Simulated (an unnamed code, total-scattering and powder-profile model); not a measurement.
## ZnGa2Se3S: G(r) from the structure

Space group R3m (no. 160), a = 3.8220 Å, c = 37.8017 Å.

| site | atom | x | y | z |
| --- | --- | --- | --- | --- |
| 3a | Se | 0 | 0 | 0.2938 |
| 3a | Se | 2/3 | 1/3 | 0.0339 |
| 3a | Se | 0 | 0 | 0.1253 |
| 3a | Ga | 0 | 0 | 0.2307 |
| 3a | Ga | 0 | 0 | 0.0003 |
| 3a | Zn | 2/3 | 1/3 | 0.1035 |
| 3a | S | 2/3 | 1/3 | 0.2078 |

A made-up structure: cell and coordinates come from a r2SCAN relaxation of a made-up starting structure.

G(r) = 4πr[ρ(r) − ρ₀] is calculated in real space: each pair gives a Gaussian of variance (Ui + Uj)(1 − δ₂/r² + Qbroad²r²) and weight bi bj/⟨b⟩², damped by exp(−(Qdamp r)²/2) and cut at Qmax. Settings: neutron weights, Uiso Se 0.0121, Ga 0.0134, Zn 0.0115, S 0.0128 Å², Qmax 30 Å⁻¹, Qdamp 0.006 Å⁻¹, Qbroad 0.02 Å⁻¹, δ₂ 2.5 Å², r up to 10.0 Å.

Predict G(r) up to 10 Å.

| maximum (Å) | G (Å⁻²) | heaviest pairs near it |
| --- | --- | --- |
| 2.45 | 1.9 | Se–Ga 2.384 to 2.546 Å, 1.3 per Se on average; Se–Zn 2.355 Å, 1 per Se on average; Ga–S 2.370 Å, 1.5 per Ga on average |
| 3.83 | 3.5 | Se–Se 3.822 Å, 6 per Se on average; Ga–Ga 3.822 Å, 6 per Ga on average; Zn–Zn 3.822 Å, 6 per Zn on average |

Weights bi bj/⟨b⟩² an atom pair: Se–Se 1.41, Se–Ga 1.29, Se–Zn 1.00, Se–S 0.50, Ga–Ga 1.18, Ga–Zn 0.92, Ga–S 0.46, Zn–Zn 0.72, Zn–S 0.36, S–S 0.18.

Further pairs under 3.3 Å, not among the heaviest above: Se–Zn 2.631 Å, 0.3 per Se; Se–Ga 2.671 Å, 1 per Se.

Maxima of clear prominence from the shortest distance on, r in Å (G in Å⁻²): 2.45 (1.9), 3.83 (3.5), 4.55 (2.4), 5.95 (1.6), 6.63 (1.8), 7.67 (1.5), 8.02 (1.3), 8.68 (-0.4), 9.60 (0.6).

```text
 0.90  -0.50   1.00  -0.55   1.10  -0.61   1.20  -0.66
 1.30  -0.72   1.40  -0.77   1.50  -0.83   1.60  -0.88
 1.70  -0.94   1.80  -0.99   1.90  -1.05   2.00  -1.09
 2.10  -0.97   2.20  -0.31   2.30   0.96   2.40   1.80
 2.50   1.84   2.60   1.58   2.70   0.75   2.80  -0.45
 2.90  -1.28   3.00  -1.60   3.10  -1.70   3.20  -1.72
 3.30  -1.61   3.40  -1.24   3.50  -0.59   3.60   0.46
 3.70   2.10   3.80   3.44   3.90   3.05   4.00   1.35
 4.10  -0.19   4.20  -0.85   4.30  -0.42   4.40   0.95
 4.50   2.24   4.60   2.24   4.70   0.91   4.80  -0.79
 4.90  -1.92   5.00  -2.28   5.10  -2.06   5.20  -1.61
 5.30  -1.11   5.40  -0.56   5.50  -0.13   5.60  -0.05
 5.70  -0.01   5.80   0.58   5.90   1.39   6.00   1.43
 6.10   0.40   6.20  -0.85   6.30  -1.26   6.40  -0.46
 6.50   0.92   6.60   1.79   6.70   1.54   6.80   0.65
 6.90   0.02   7.00  -0.30   7.10  -0.88   7.20  -1.69
 7.30  -1.99   7.40  -1.29   7.50   0.09   7.60   1.25
 7.70   1.48   7.80   1.08   7.90   0.99   8.00   1.27
 8.10   1.00   8.20  -0.10   8.30  -1.11   8.40  -1.24
 8.50  -0.78   8.60  -0.42   8.70  -0.36   8.80  -0.37
 8.90  -0.45   9.00  -0.81   9.10  -1.25   9.20  -1.30
 9.30  -0.88   9.40  -0.22   9.50   0.37   9.60   0.62
 9.70   0.37   9.80  -0.01   9.90   0.33  10.00   1.56
```
(pairs of r in Å and G in Å⁻²)

The run (unnamed code, cell relaxation, r2SCAN, ZnGa2Se3S, 7 atoms, k-mesh 8×8×8, cutoff 500 eV) took 3.4 min on 4 threads of Arm Neoverse V1, shared host.

[Logs are printed without paths, hosts, clocks, repeated set-up lines and the standing remarks that a program may print on its own settings, such as how far it seeks lower states.]

[A formula made up here can match a known compound.]
